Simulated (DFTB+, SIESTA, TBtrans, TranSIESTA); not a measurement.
# Green-function transport: Au chain with one S atom in line (relaxed at zero bias, lead layers held), part 2 of 4

A study of how the conductance of Au chain with one S atom in line (relaxed at zero bias, lead layers held) changes with the level of theory. The current runs along the third cell vector; the first and last atoms are layers of the leads.

SIESTA 5.4.2, TranSIESTA 5.4.2, TBtrans 5.4.2, DFTB+ 25.1 and DFTB+ 25.1, with a numpy script; PBE, numerical atomic orbitals (DZP), PseudoDojo norm-conserving files converted to PSML; other levels are named step by step (the session's first sound run).

So far. Step 2 (Relaxation with the leads held): The path lists 3 of the run's 4 geometries; the energy of the last one is missing from the table. From the first geometry to the last the energy changes by -0.0245 eV. Step 3 (One principal layer of the lead): SIESTA lists orbital radii in bohr. The longest on the lead's atoms, 6.13 bohr, is 3.24 Å, so two such orbitals overlap up to 6.49 Å; the nearest atoms of layers two apart are 10.40 Å apart.

## (4) Self-consistent junction, 0 V, case PBE, DZP

This step: PBE, numerical atomic orbitals (DZP), PseudoDojo norm-conserving files converted to PSML; open system by non-equilibrium Green functions (TranSIESTA 5.4.2).

System of this step: Au chain with one S atom in line as built, then relaxed. The cell holds 11 atoms: 10 Au and 1 S. Cell: a = 9.000 Å, b = 9.000 Å, c = 27.993 Å, α = 90.0°, β = 90.0°, γ = 90.0°. Regions: left electrode layer, 3 atoms (3 Au); scattering region, 5 atoms (4 Au and 1 S); right electrode layer, 3 atoms (3 Au). Vacuum lies along a and b. The structure's axis is c.

The scattering region is made self-consistent with the leads attached; the density comes from a contour in the complex plane, and the charge is free to flow in or out.

DEV.fdf

```
SystemLabel DEV
NumberOfAtoms 11
NumberOfSpecies 2
%block ChemicalSpeciesLabel
  1 79 Au
  2 16 S
%endblock ChemicalSpeciesLabel
LatticeConstant 1.0 Ang
%block LatticeVectors
  9.000000 0.000000 0.000000
  0.000000 9.000000 0.000000
  0.000000 0.000000 27.992800
%endblock LatticeVectors
AtomicCoordinatesFormat Ang
%block AtomicCoordinatesAndAtomicSpecies
  4.500000 4.500000 1.300000 1
  4.500000 4.500000 3.900000 1
  4.500000 4.500000 6.500000 1
  4.500000 4.500000 9.141835 1
  4.500000 4.500000 11.726524 1
  4.500000 4.500000 13.996400 2
  4.500000 4.500000 16.266276 1
  4.500000 4.500000 18.850965 1
  4.500000 4.500000 21.492800 1
  4.500000 4.500000 24.092800 1
  4.500000 4.500000 26.692800 1
%endblock AtomicCoordinatesAndAtomicSpecies
XC.Functional GGA
XC.Authors PBE
PAO.BasisSize DZP
PAO.EnergyShift 0.01 Ry
PAO.SplitNorm 0.15
Mesh.Cutoff 300 Ry
ElectronicTemperature 300 K
Spin non-polarized
MaxSCFIterations 200
SCF.MustConverge true
SCF.DM.Tolerance 0.002
SCF.H.Tolerance 0.03 eV
TS.SCF.DM.Tolerance 0.0001
TS.SCF.H.Tolerance 2.205e-04 Ry
SCF.Mixer.Method Pulay
SCF.Mixer.Weight 0.1
SCF.Mixer.History 10
WriteMullikenPop 1
%block kgrid.MonkhorstPack
  1 0 0 0.0
  0 1 0 0.0
  0 0 6 0.0
%endblock kgrid.MonkhorstPack
%block TS.Elecs
  Left
  Right
%endblock TS.Elecs
%block TS.Elec.Left
  HS ELEC.TSHS
  chemical-potential Left
  semi-inf-direction -A3
  electrode-position 1
  bulk true
  Eta 0.0001 eV
  Out-of-core true
  tbt.Out-of-core false
%endblock TS.Elec.Left
%block TS.Elec.Right
  HS ELEC.TSHS
  chemical-potential Right
  semi-inf-direction +A3
  electrode-position end -1
  bulk true
  Eta 0.0001 eV
  Out-of-core true
  tbt.Out-of-core false
%endblock TS.Elec.Right
%block TS.ChemPots
  Left
  Right
%endblock TS.ChemPots
%block TS.ChemPot.Left
  mu V/2
  contour.eq
    begin
      C-Left
      T-Left
    end
%endblock TS.ChemPot.Left
%block TS.Contour.C-Left
  part circle
  from -130.0 eV + V/2 to -10 kT + V/2
  points 40
  method g-legendre
%endblock TS.Contour.C-Left
%block TS.Contour.T-Left
  part tail
  from prev to inf
  points 10
  method g-fermi
%endblock TS.Contour.T-Left
%block TS.ChemPot.Right
  mu -V/2
  contour.eq
    begin
      C-Right
      T-Right
    end
%endblock TS.ChemPot.Right
%block TS.Contour.C-Right
  part circle
  from -130.0 eV - V/2 to -10 kT - V/2
  points 40
  method g-legendre
%endblock TS.Contour.C-Right
%block TS.Contour.T-Right
  part tail
  from prev to inf
  points 10
  method g-fermi
%endblock TS.Contour.T-Right
TS.Elecs.Neglect.Principal true
TS.Contours.Eq.Pole 2.5 eV
%block TS.Contours.nEq
  neq
%endblock TS.Contours.nEq
%block TS.Contour.nEq.neq
  part line
  from -|V|/2 - 5 kT to |V|/2 + 5 kT
  delta 0.02 eV
  method mid-rule
%endblock TS.Contour.nEq.neq
Diag.ParallelOverK true
SaveElectrostaticPotential true
DM.UseSaveDM true
SolutionMethod transiesta
TS.Voltage 0 eV
TS.SCF.dQ.Converge false
TS.Contours.nEq.Eta 0.005 eV
```

On the command line:

```sh
OMP_NUM_THREADS=1 siesta DEV.fdf > dzp.scf0.out
```

The program printed:

```text
[set-up: chosen lines alone; mixer, timer, moment and ruler lines and repeats of a warning are left out throughout]
                           *  WELCOME TO SIESTA  *
reinit: Reading from file DEV.fdf
reinit: System Label: DEV
Semicore shell(s) with  8 electrons included in the valence for Au
# WARNING: This information might be incomplete!
siesta: System type = chain
initatomlists: Number of atoms, orbitals, and projectors:     11   203   268
redata: Spin configuration                          = none
redata: Mesh Cutoff                                 =   300.0000 Ry
redata: Max. number of SCF Iter                     =      200
Total number of electrons:   196.000000
siesta: k-grid: Number of k-points = 4
ts: Voltage                                         =    0.0000 Volts
ts: Electronic temperature                          =  300.000000 K
ts: Solution method                                 =    BTD
ts:           >> Electrodes <<
ts: >> Left
ts:   Semi-infinite direction for electrode         = negative wrt. E3
ts:   Chemical shift                                =    0.000000 eV
ts:   Electronic temperature                        =  300.000000 K
ts:   Bulk H, S in electrode region                 =    T
ts: >> Right
ts:   Semi-infinite direction for electrode         = positive wrt. E3
ts:   Chemical shift                                =    0.000000 eV
ts:   Electronic temperature                        =  300.000000 K
ts:   Bulk H, S in electrode region                 =    T
ts:            >> Residual contour <<
ts:    Number of poles                              =   16
ts:          >> Equilibrium contour <<
 Left principal cell is perfect!
 Right principal cell is perfect!
Attempting to read DM, EDM from TSDE file... Failed...
Attempting to read DM from file... Failed...
transiesta: Initialization run using siesta
InitMesh: MESH = 96 x 96 x 300 = 2764800
InitMesh: Mesh cutoff (required, used) =   300.000   314.456 Ry
[...]
iscf     Eharris(eV)        E_KS(eV)     FreeEng(eV)     dDmax    Ef(eV) dHmax(eV)
   scf:    1   -40365.252720   -40515.141054   -40515.178164  2.887802 -1.308000 21.484993
   scf:    2   -40506.627230   -40537.771265   -40537.800267  0.748616 -2.247382 41.882680
   scf:    3   -40554.870676   -40546.656544   -40546.682906  0.053990 -2.435066 36.522463
   scf:    4   -40297.498244   -40504.356398   -40504.448865  1.714335 -4.989772 42.519066
   scf:    5   -40564.849639   -40537.140471   -40537.226703  0.206673 -5.065965 34.277433
   scf:    6   -40569.470330   -40584.027870   -40584.109631  0.845742 -5.076446 11.406487
   scf:    7   -40547.157604   -40568.705897   -40568.766471  0.472647 -4.934430 27.720651
   scf:    8   -40586.436364   -40578.335852   -40578.404844  0.254408 -4.988636 20.004426
   scf:    9   -40590.361944   -40588.087173   -40588.160727  0.487851 -5.135852  3.281271
   scf:   10   -40585.033322   -40586.851496   -40586.929961  0.114413 -5.078401  8.245143
   scf:   11   -40581.868399   -40584.610576   -40584.690208  0.108207 -5.039774 12.752037
   scf:   12   -40589.197009   -40587.766652   -40587.840252  0.194023 -5.231887  4.061182
   scf:   13   -40587.588386   -40588.125840   -40588.201883  0.108697 -5.352593  2.086200
   scf:   14   -40588.182622   -40588.258513   -40588.332020  0.056600 -5.306763  1.029664
   scf:   15   -40585.544224   -40587.250469   -40587.326623  0.098739 -5.194515  6.251281
   scf:   16   -40588.505913   -40587.976991   -40588.051264  0.059142 -5.247158  3.802954
   scf:   17   -40587.021385   -40588.096291   -40588.169542  0.115752 -5.321603  2.871185
   scf:   18   -40588.355877   -40588.349033   -40588.422061  0.042657 -5.301540  0.154728
   scf:   19   -40588.338362   -40588.346032   -40588.418990  0.008486 -5.308001  0.266588
   scf:   20   -40588.333388   -40588.347249   -40588.420094  0.010202 -5.310490  0.424738
   scf:   21   -40588.351228   -40588.351781   -40588.424549  0.008577 -5.302399  0.030656
   scf:   22   -40588.350945   -40588.351491   -40588.424263  0.001627 -5.302013  0.112083
   scf:   23   -40588.344143   -40588.348545   -40588.421330  0.003721 -5.298809  0.340786
   scf:   24   -40588.349865   -40588.351670   -40588.424431  0.006895 -5.305204  0.079102
[... further lines left out ...]
ts-q:    82.086    56.551     0.411    56.551     0.411  0.475E+00
ts-scf:   12   -47982.947835   -47983.158024   -47983.158024  0.042599 -5.304622  5.387807
ts-q:    81.645    56.551     0.413    56.551     0.413  0.377E-01
ts-scf:   13   -47979.549788   -47981.642887   -47981.642887  0.117502 -5.304622  0.648990
ts-q:    81.396    56.551     0.414    56.551     0.414 -0.209E+00
ts-scf:   14   -47978.538368   -47980.267506   -47980.267506  0.071579 -5.304622  2.207596
ts-q:    81.657    56.551     0.413    56.551     0.413  0.494E-01
ts-scf:   15   -47982.925014   -47981.699811   -47981.699811  0.071966 -5.304622  0.658552
ts-q:    81.602    56.551     0.414    56.551     0.414 -0.504E-02
ts-scf:   16   -47981.148514   -47981.432462   -47981.432462  0.015484 -5.304622  0.038941
ts-q:    81.612    56.551     0.413    56.551     0.413  0.525E-02
ts-scf:   17   -47981.537644   -47981.484705   -47981.484705  0.003177 -5.304622  0.163872
ts-q:    81.593    56.551     0.414    56.551     0.414 -0.143E-01
ts-scf:   18   -47981.282245   -47981.385488   -47981.385488  0.005068 -5.304622  0.041020
ts-q:    81.595    56.551     0.414    56.551     0.414 -0.123E-01
ts-scf:   19   -47981.406264   -47981.395736   -47981.395736  0.000511 -5.304622  0.020187
ts-q:    81.595    56.551     0.414    56.551     0.414 -0.118E-01
ts-scf:   20   -47981.400814   -47981.398240   -47981.398240  0.000109 -5.304622  0.016333
ts-q:    81.597    56.551     0.414    56.551     0.414 -0.992E-02
ts-scf:   21   -47981.417795   -47981.407891   -47981.407891  0.000529 -5.304622  0.004903
ts-q:    81.597    56.551     0.414    56.551     0.414 -0.103E-01
ts-scf:   22   -47981.404018   -47981.405981   -47981.405981  0.000113 -5.304622  0.000383
ts-q:    81.597    56.551     0.414    56.551     0.414 -0.102E-01
ts-scf:   23   -47981.407201   -47981.406583   -47981.406583  0.000032 -5.304622  0.001692
SCF Convergence by DM+H criterion
max |DM_out - DM_in|         :     0.0000324698
max |H_out - H_in|      (eV) :     0.0016923145
     Q(TS) - Q(dev)          :    -0.0101806764
SCF cycle converged after 23 iterations
[...]
siesta: E_KS(eV) =           -40588.6935
[...]
Max    0.499424    constrained
[...]
Max    0.499424    constrained
[...]
transiesta: Charge distribution, target =    196.00000
Total charge                  [Q]  :    195.98982
Device                        [D]  :     81.59666
Left                          [E1] :    56.55055
Left                 / device [C1] :     0.41355
Right                         [E2] :    56.55053
Right                / device [C2] :     0.41355
Other                         [O]  :      0.46498
Excess charge                [dQ]  : -1.01807E-02
[...]
siesta: Final energy (eV):
siesta:  Band Struct. =   -6592.827925
siesta:       Kinetic =   11741.978821
siesta:       Hartree =   28632.690977
siesta:         Edftu =       0.000000
siesta:       Eso     =       0.000000
siesta:    Ext. field =       0.000000
siesta:         Exch. =   -6760.298485
siesta:         Corr. =    -408.960330
siesta:     Bulk bias =       0.000000
siesta:   Exch.-corr. =   -7169.258816
siesta:  Ion-electron =  -70439.827601
siesta:       Ion-ion =   -3354.276866
siesta:       Ekinion =       0.000000
siesta: D3 dispersion =       0.000000
siesta:         Total =  -40588.693486
ts:         E-dN  =       0.000000
ts:     Band Stru =   -2710.285990
ts:       Kinetic =    4753.679396
ts:      Ion-elec =  -70844.241274
ts:         Total =  -47981.406583
siesta:         Fermi =      -5.304622
siesta: Atomic forces (eV/Ang):
siesta:      1    0.000000    0.000000   -0.177924
siesta:      2    0.000000    0.000000    0.240865
siesta:      3   -0.000000    0.000000   -0.367726
siesta:      4    0.000000    0.000000    0.499424
siesta:      5   -0.000000    0.000000   -0.007772
siesta:      6    0.000000   -0.000000    0.000000
siesta:      7    0.000000    0.000000    0.007770
siesta:      8    0.000000    0.000000   -0.499373
siesta:      9    0.000000    0.000000    0.367727
siesta:     10    0.000000    0.000000   -0.240888
siesta:     11    0.000000    0.000000    0.177897
siesta: ----------------------------------------
siesta:    Tot    0.000000    0.000000    0.000000
[...]
WARNING: BASIS_ENTHALPY and BASIS_HARRIS_ENTHALPY files are deprecated. They will be removed in future releases.
[...]
Mulliken Atomic Populations:
Atom #   charge [q] valence [e]  Species
     1     0.000774   18.999226  Au
     2    -0.016443   19.016443  Au
     3     0.025854   18.974146  Au
     4    -0.046940   19.046940  Au
     5     0.061393   18.938607  Au
     6    -0.039106    6.039106  S
     7     0.061392   18.938608  Au
     8    -0.046947   19.046947  Au
     9     0.025863   18.974137  Au
    10    -0.016439   19.016439  Au
    11     0.000780   18.999220  Au
--------------------
 Total     0.010181
[...]
dhscf: Vacuum level (max, mean) =    0.098232    0.048862 eV
[...]
InitMesh               1       0.029       0.029     0.04
[...]
Job completed
Job completed
```

Wall time 74 s (1 MPI rank of Intel Xeon 6975P-C (Granite Rapids), shared host); peak memory 0.52 GiB.

This step gave:

| Item | Value |
| --- | --- |
| orbitals | 203 |
| excess charge of the open region | -0.0102 e |

The open region is not held to a fixed charge; it ends 0.010 electron under neutrality, which is small.

## (5) T(E) at 0 V, case PBE, DZP

This step: PBE, numerical atomic orbitals (DZP), PseudoDojo norm-conserving files converted to PSML; open system by non-equilibrium Green functions (TBtrans 5.4.2).

With the Hamiltonian fixed, the transmission follows on an energy grid along the real axis; no further self-consistency is needed.

TBT.fdf

```
TS.Voltage 0 eV
%block TBT.k
  1 0 0 0.0
  0 1 0 0.0
  0 0 1 0.0
%endblock TBT.k
%block TBT.Contour.line
  from -2.0125 eV to 2.0125 eV
  delta 0.025 eV
  method mid-rule
%endblock TBT.Contour.line
TBT.T.Bulk true
TBT.DOS.Gf true
TBT.T.Eig 3
TBT.Elecs.Eta 0.0001 eV
TBT.DOS.A true
TBT.Current.Orb true
%include DEV.fdf
```

On the command line:

```sh
OMP_NUM_THREADS=1 tbtrans TBT.fdf > dzp.tbt0.out
```

The program printed:

```text
[set-up: chosen lines alone; mixer, timer, moment and ruler lines and repeats of a warning are left out throughout]
                           *  WELCOME TO TBtrans  *
reinit: Reading from file TBT.fdf
reinit: System Label: DEV
tbt: Number of transport k-points = 1
tbt: Electronic temperature (reference)             =  300.0000 K
tbt: No applied bias
tbt:           >> Electrodes <<
tbt: >> Left
tbt:   Chemical shift                               =    0.000000 eV
tbt:   Electronic temperature                       =  300.000000 K
tbt:   Electrode self-energy imaginary Eta          =  0.1000E-03 eV
tbt: >> Right
tbt:   Chemical shift                               =    0.000000 eV
tbt:   Electronic temperature                       =  300.000000 K
tbt:   Electrode self-energy imaginary Eta          =  0.1000E-03 eV
ts:              >> TBtrans contour <<
 Left principal cell is perfect!
 Right principal cell is perfect!
Region (5): [A]-device
  [ 4 -- 8 ]
  [ 1 -- 3 ]
  [ 4 -- 5 ]
  [ 9 -- 11 ]
  [ 7 -- 8 ]
Region (4): [TRI] device region
tbt: [memory] sum of electrode and sparse: 688.160 kB
tbt: Estimated file size of DEV.TBT.nc: 3.406 MB
[...]
Currents (ensure entire Fermi function window):
Left -> Right, V [V] / I [A]:  0.00000     V /  0.00000     A
Left -> Right, V [V] / P [W]:  0.00000     V /  0.00000     W
```

Wall time 2.8 s (1 MPI rank); peak memory 0.19 GiB.

This step gave:

```yaml
transmission_at_the_fermi_level: 0.6246
open_channels_of_the_lead: 0.9996
conductance: 0.7439 G₀
thermopower: 29.98 μV/K
```

One spin. Table of transmission by energy, zero at the Fermi level:

```
energy (eV)  transmission
     -2.000          1.58
     -1.900          1.53
     -1.800          1.46
     -1.700          1.37
     -1.600          1.31
     -1.500          1.41
     -1.450          1.57
     -1.400          1.06
     -1.300         0.511
     -1.200         0.463
     -1.175         0.581
     -1.100         0.438
     -1.000          1.31
     -0.900          1.25
     -0.800          1.18
     -0.700          1.12
     -0.600          1.07
     -0.500          1.04
     -0.400          1.03
     -0.300          1.04
     -0.200          1.06
     -0.100          1.11
      0.000         0.625
      0.100         0.609
      0.200         0.593
      0.300         0.576
      0.400         0.560
      0.500         0.545
      0.600         0.531
      0.700         0.519
      0.800         0.507
      0.900         0.495
      1.000         0.485
      1.100         0.475
      1.200         0.466
      1.300         0.458
      1.400         0.450
      1.500         0.442
      1.600         0.435
      1.700         0.427
      1.800         0.421
      1.900         0.414
      2.000         0.407
```

Mulliken DOS an atom, one spin over height of the atomic layer and energy from the Fermi level.

Values in states/eV, 22 rows by 5 columns, each cell a mean:
```
0.05 0.07 0.04 0.07 0.05
0.05 0.08 0.04 0.08 0.05
0.05 0.08 0.04 0.08 0.05
0.05 0.08 0.04 0.08 0.05
0.05 0.09 0.04 0.09 0.05
0.05 0.09 0.04 0.09 0.05
0.05 0.10 0.04 0.10 0.05
0.06 0.10 0.05 0.10 0.06
0.08 0.11 0.05 0.11 0.08
0.11 0.12 0.05 0.12 0.11
0.16 0.12 0.06 0.12 0.16
0.47 0.51 1.35 0.51 0.47
0.70 0.30 0.60 0.30 0.70
1.00 0.28 0.40 0.28 1.00
1.31 0.31 0.32 0.31 1.31
2.33 0.39 0.28 0.39 2.33
4.21 0.47 0.24 0.47 4.21
2.92 0.55 0.19 0.55 2.92
1.10 1.94 0.35 1.94 1.10
1.14 0.79 0.32 0.79 1.14
1.13 0.49 0.26 0.49 1.13
1.08 0.50 0.26 0.50 1.08
```
Columns: height of the atomic layer (Å) from 9.14 to 18.9 (not evenly spaced); rows upwards: energy from the Fermi level (eV) from -2 to 2.

One spin. Table of open channels of the lead by energy, zero at the Fermi level:

```
energy (eV)  open channels of the lead
     -2.000                       3.00
     -1.800                       3.00
     -1.600                       3.00
     -1.400                       3.00
     -1.200                       3.00
     -1.000                       5.99
     -0.800                       5.99
     -0.600                       4.00
     -0.400                       4.00
     -0.200                       4.00
      0.000                      1.000
      0.200                      1.000
      0.400                      1.000
      0.600                      1.000
      0.800                      1.000
      1.000                      1.000
      1.200                      1.000
      1.400                      1.000
      1.600                      1.000
      1.800                      1.000
      2.000                      1.000
```

Eigenchannel transmission against energy, zero at the Fermi level:

```
energy (eV)  channel 1  channel 2  channel 3
     -2.000      0.878      0.350      0.350
     -1.900      0.820      0.357      0.357
     -1.800      0.755      0.352      0.352
     -1.700      0.695      0.340      0.340
     -1.600      0.673      0.321      0.321
     -1.500      0.816      0.298      0.298
     -1.400      0.509      0.275      0.275
     -1.300      0.252      0.252    0.00738
     -1.200      0.231      0.231     6.1e-4
     -1.100      0.213      0.213     0.0122
     -1.000      0.910      0.198      0.198
     -0.900      0.874      0.185      0.185
     -0.800      0.828      0.177      0.177
     -0.700      0.780      0.171      0.171
     -0.600      0.737      0.169      0.169
     -0.500      0.702      0.171      0.171
     -0.400      0.675      0.177      0.177
     -0.300      0.654      0.190      0.190
     -0.200      0.639      0.212      0.212
     -0.100      0.636      0.236      0.236
      0.000      0.625     3.3e-5     3.3e-5
      0.100      0.609     1.3e-8     1.3e-8
      0.200      0.593    9.8e-10    9.8e-10
      0.300      0.576    1.9e-10    1.9e-10
      0.400      0.560    5.7e-11    5.7e-11
      0.500      0.545    2.1e-11    2.1e-11
      0.600      0.531    9.5e-12    9.5e-12
      0.700      0.519    4.8e-12    4.8e-12
      0.800      0.507    2.6e-12    2.6e-12
      0.900      0.495    1.5e-12    1.5e-12
      1.000      0.485    9.8e-13    9.8e-13
      1.100      0.475    6.5e-13    6.5e-13
      1.200      0.466    4.5e-13    4.5e-13
      1.300      0.458    3.3e-13    3.3e-13
      1.400      0.450    2.5e-13    2.5e-13
      1.500      0.442    1.9e-13    1.9e-13
      1.600      0.435    1.6e-13    1.6e-13
      1.700      0.427    1.3e-13    1.3e-13
      1.800      0.421    1.1e-13    1.1e-13
      1.900      0.414    9.7e-14    9.7e-14
      2.000      0.407    8.8e-14    8.8e-14
```

The conductance is 0.744 G0. That is a thermal mean; T at the Fermi level itself gives 0.625 G0. By hand: With G0 = 2e²/h = 77.48 µS, G = 0.744 × 77.48 µS = 57.6 µS, a resistance of 17.3 kΩ.

(Continued in part 3 of 4.)

[Logs are printed without paths, hosts, clocks, repeated set-up lines and the standing remarks that a program may print on its own settings, such as how far it seeks lower states.]

[Hosts, paths, dates, database ids (printed as entryN), source tags and the programs' standing remarks are cut or masked in the printed files.]

[The hand estimate by Mott's formula is printed only where it lies within 25 % of the full integral.]
